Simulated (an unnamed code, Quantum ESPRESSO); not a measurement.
# BeCdO2 (invented, CuAu-ordered zincblende type): band edges in two programs, part 2 of 6

Wanted: the same band-edge quantities of BeCdO2 (invented, CuAu-ordered zincblende type) from two programs at one cell.

Quantum ESPRESSO 7.5 and the unnamed code; DFT PBE, scalar-relativistic, plane waves, GBRV ultrasoft pseudopotentials (the session's first sound run).

So far, gap on the ground-state mesh (eV): step 2 (ground state, Quantum ESPRESSO) 0.896.

### Step 3. Bands over the whole zone, Quantum ESPRESSO

Transport needs the bands over the whole zone. They are solved at fixed density on 18×18×10 points, with empty bands.

Input file nscf.in:

```
 &control
  verbosity = 'high'
    calculation='nscf',
    prefix='x',
    outdir='./tmp',
    pseudo_dir='./pseudo',
 /
 &system
  nbnd = 24
    ibrav=0,
    nat=4,
    ntyp=3,
    ecutwfc=45.0,
    ecutrho=270.0,
    occupations='fixed',
 /
 &electrons
  diago_full_acc = .true.
  diago_thr_init = 1.0d-9
    conv_thr=1.0d-12,
    mixing_beta=0.7,
    electron_maxstep=100,
 /
ATOMIC_SPECIES
 Be      9.0122  Be.upf
 Cd    112.4140  Cd.upf
 O      15.9990  O.upf
CELL_PARAMETERS angstrom
     3.014934969    0.000000000    0.000000000
     0.000000000    3.014934969    0.000000000
     0.000000000    0.000000000    4.869757661
ATOMIC_POSITIONS crystal
 Be     0.000000000   0.000000000   0.000000000
 Cd     0.500000000   0.500000000   0.500000000
 O      0.000000000   0.500000000   0.171344357
 O      0.500000000   0.000000000   0.828655643
K_POINTS automatic
 18 18 10 0 0 0
```

Started as:

```bash
$ OMP_NUM_THREADS=1 mpirun -n 4 pw.x -nk 4 -in nscf.in > nscf.out
```

What it wrote:

```text
[banner, memory and clock lines left out]
Program PWSCF v.7.5

     Atomic positions and unit cell read from directory:
     ./tmp/x.save/

     Message from routine setup:
     using ibrav=0 with symmetry is DISCOURAGED, use correct ibrav instead

     G-vector sticks info

     bravais-lattice index     =            0
     lattice parameter (alat)  =       5.6974  a.u.
     unit-cell volume          =     298.7169 (a.u.)^3
     number of atoms/cell      =            4
     number of atomic types    =            3
     number of electrons       =        28.00
     number of Kohn-Sham states=           24
     kinetic-energy cutoff     =      45.0000  Ry
     charge density cutoff     =     270.0000  Ry
     Exchange-correlation= SLA  PW   PBE  PBE
                           (   1   4   3   4   0   0   0)

     celldm(1)=   5.697401  celldm(2)=   0.000000  celldm(3)=   0.000000
     celldm(4)=   0.000000  celldm(5)=   0.000000  celldm(6)=   0.000000

     crystal axes: (cart. coord. in units of alat)
               a(1) = (   1.000000   0.000000   0.000000 )
               a(2) = (   0.000000   1.000000   0.000000 )
               a(3) = (   0.000000   0.000000   1.615212 )

     reciprocal axes: (cart. coord. in units 2 pi/alat)
               b(1) = (  1.000000  0.000000  0.000000 )
               b(2) = (  0.000000  1.000000  0.000000 )
               b(3) = (  0.000000  0.000000  0.619114 )

     PseudoPot. # 1 for Be read from file:
     ./pseudo/Be.upf
     Pseudo is Ultrasoft, Zval =  4.0
     Using radial grid of  769 points,  6 beta functions with:
                l(1) =   0
                l(2) =   0
                l(3) =   0
                l(4) =   1
                l(5) =   1
                l(6) =   2
     Q(r) pseudized with 10 coefficients,  rinner =    1.000   1.000   1.000
                                                       1.000   1.000

     PseudoPot. # 2 for Cd read from file:
     ./pseudo/Cd.upf
     Pseudo is Ultrasoft + core correction, Zval = 12.0
     Using radial grid of  889 points,  6 beta functions with:
                l(1) =   0
                l(2) =   0
                l(3) =   1
                l(4) =   1
                l(5) =   2
                l(6) =   2
     Q(r) pseudized with  6 coefficients,  rinner =    1.000   1.000   1.000
                                                       1.000   1.000

     PseudoPot. # 3 for O  read from file:
     ./pseudo/O.upf
     Pseudo is Ultrasoft + core correction, Zval =  6.0
     Using radial grid of  737 points,  5 beta functions with:
                l(1) =   0
                l(2) =   0
                l(3) =   1
                l(4) =   1
                l(5) =   2
     Q(r) pseudized with  8 coefficients,  rinner =    0.900   0.900   0.900
                                                       0.900   0.900

     atomic species   valence    mass     pseudopotential
     Be                4.00     9.01220     Be( 1.00)
     Cd               12.00   112.41400     Cd( 1.00)
     O                 6.00    15.99900     O ( 1.00)

      8 Sym. Ops. (no inversion) found

   Cartesian axes

     site n.     atom                  positions (alat units)
         1        Be     tau(   1) = (   0.0000000   0.0000000   0.0000000  )
         2        Cd     tau(   2) = (   0.5000000   0.5000000   0.8076058  )
         3        O      tau(   3) = (   0.0000000   0.5000000   0.2767574  )
         4        O      tau(   4) = (   0.5000000   0.0000000   1.3384541  )

   Crystallographic axes

     site n.     atom                  positions (cryst. coord.)
         1        Be     tau(   1) = (  0.0000000  0.0000000  0.0000000  )
         2        Cd     tau(   2) = (  0.5000000  0.5000000  0.5000000  )
         3        O      tau(   3) = (  0.0000000  0.5000000  0.1713444  )
         4        O      tau(   4) = (  0.5000000  0.0000000  0.8286556  )

     number of k points=   330
                       cart. coord. in units 2pi/alat
        k(    1) = (   0.0000000   0.0000000   0.0000000), wk =   0.0006173
        k(    2) = (   0.0000000   0.0000000   0.0619114), wk =   0.0012346
        k(    3) = (   0.0000000   0.0000000   0.1238228), wk =   0.0012346
        k(    4) = (   0.0000000   0.0000000   0.1857342), wk =   0.0012346
        k(    5) = (   0.0000000   0.0000000   0.2476456), wk =   0.0012346
        k(    6) = (   0.0000000   0.0000000  -0.3095570), wk =   0.0006173
        [...]

                       cryst. coord.
        k(    1) = (   0.0000000   0.0000000   0.0000000), wk =   0.0006173
        k(    2) = (   0.0000000   0.0000000   0.1000000), wk =   0.0012346
        k(    3) = (   0.0000000   0.0000000   0.2000000), wk =   0.0012346
        k(    4) = (   0.0000000   0.0000000   0.3000000), wk =   0.0012346
        k(    5) = (   0.0000000   0.0000000   0.4000000), wk =   0.0012346
        k(    6) = (   0.0000000   0.0000000  -0.5000000), wk =   0.0006173
        [...]

     Dense  grid:    22337 G-vectors     FFT dimensions: (  30,  30,  50)

     Smooth grid:    12143 G-vectors     FFT dimensions: (  25,  25,  40)

     Check: negative core charge=   -0.000002

     The potential is recalculated from file :
     ./tmp/x.save/charge-density

     negative rho (up, down):  2.226E-02 0.000E+00
     Starting wfcs are   22 randomized atomic wfcs +    2 random wfcs

     Band Structure Calculation
     Davidson diagonalization with overlap

     Computing kpt #:     1  of    83 on this pool

     Computing kpt #:     2  of    83 on this pool

     Computing kpt #:     3  of    83 on this pool

     Computing kpt #:     4  of    83 on this pool

     Computing kpt #:     5  of    83 on this pool

     Computing kpt #:     6  of    83 on this pool

     Computing kpt #:     7  of    83 on this pool

     Computing kpt #:     8  of    83 on this pool

     Computing kpt #:     9  of    83 on this pool

     Computing kpt #:    10  of    83 on this pool

     Computing kpt #:    11  of    83 on this pool

     Computing kpt #:    12  of    83 on this pool

     Computing kpt #:    13  of    83 on this pool

     Computing kpt #:    14  of    83 on this pool

     Computing kpt #:    15  of    83 on this pool

     Computing kpt #:    16  of    83 on this pool

[...]
Computing kpt #:    76  of    83 on this pool

     Computing kpt #:    77  of    83 on this pool

     Computing kpt #:    78  of    83 on this pool

     Computing kpt #:    79  of    83 on this pool

     Computing kpt #:    80  of    83 on this pool

     Computing kpt #:    81  of    83 on this pool

     Computing kpt #:    82  of    83 on this pool

     Computing kpt #:    83  of    83 on this pool

     ethr =  1.00E-09,  avg # of iterations = 34.8

     End of band structure calculation

          k = 0.0000 0.0000 0.0000 (  1515 PWs)   bands (ev):

   -90.0510 -10.1648  -8.8170  -0.1030   0.2920   0.8496   0.8496   1.2100
     2.9968   4.8440   4.8440   6.0947   7.7038   7.7038   8.5999  14.0906
    18.6485  20.8884  21.0277  21.2172  21.2172  23.1493  23.1493  25.9635

          k = 0.0000 0.0000 0.0619 (  1511 PWs)   bands (ev):

   -90.0510 -10.1498  -8.8354  -0.1311   0.3042   0.8418   0.8418   1.2100
     3.0419   4.8812   4.8812   5.9681   7.6672   7.6672   8.8085  14.0588
    18.3320  20.7622  21.2021  21.2021  21.3323  23.1842  23.1842  25.7050

          k = 0.0000 0.0000 0.1238 (  1504 PWs)   bands (ev):

   -90.0510 -10.1083  -8.8856  -0.1960   0.3292   0.8216   0.8216   1.2101
     3.1620   4.9823   4.9823   5.6887   7.5671   7.5671   9.3232  13.9643
    17.6114  20.7204  21.1664  21.1664  21.7290  23.2691  23.2691  25.1548

          k = 0.0000 0.0000 0.1857 (  1500 PWs)   bands (ev):

   -90.0509 -10.0520  -8.9528  -0.2647   0.3516   0.7973   0.7973   1.2102
     3.3168   5.1174   5.1174   5.3996   7.4327   7.4327   9.9619  13.8089
    16.8220  20.7276  21.1291  21.1291  22.0560  23.3626  23.3626  24.6038

     [... levels at further points cut ...]
          k =-0.5000-0.5000-0.3096 (  1528 PWs)   bands (ev):

   -90.0506  -8.9533  -8.9533  -0.0853   0.8078   0.8078   0.9374   1.4908
     3.1188   4.3158   4.8890   5.0794   5.0794   6.1315  14.6430  14.6430
    16.4687  17.7468  18.3516  18.3516  22.6518  23.0826  23.6997  24.0434

     highest occupied, lowest unoccupied level (ev):     7.7038    8.5999

     XML data file, pseudopotentials, collected wavefunctions
```

This step gave:

```yaml
gap_on_the_band_mesh: 0.8961 eV
```

[end of part 2 of 6]

[Launcher and loader lines and one remark on files are left out of these logs.]

[Logs are printed without paths, hosts, clocks, repeated set-up lines and the standing remarks that a program may print on its own settings, such as how far it seeks lower states.]

[Hosts, paths, dates, database ids (printed as entryN), source tags and the programs' standing remarks are cut or masked in the printed files.]
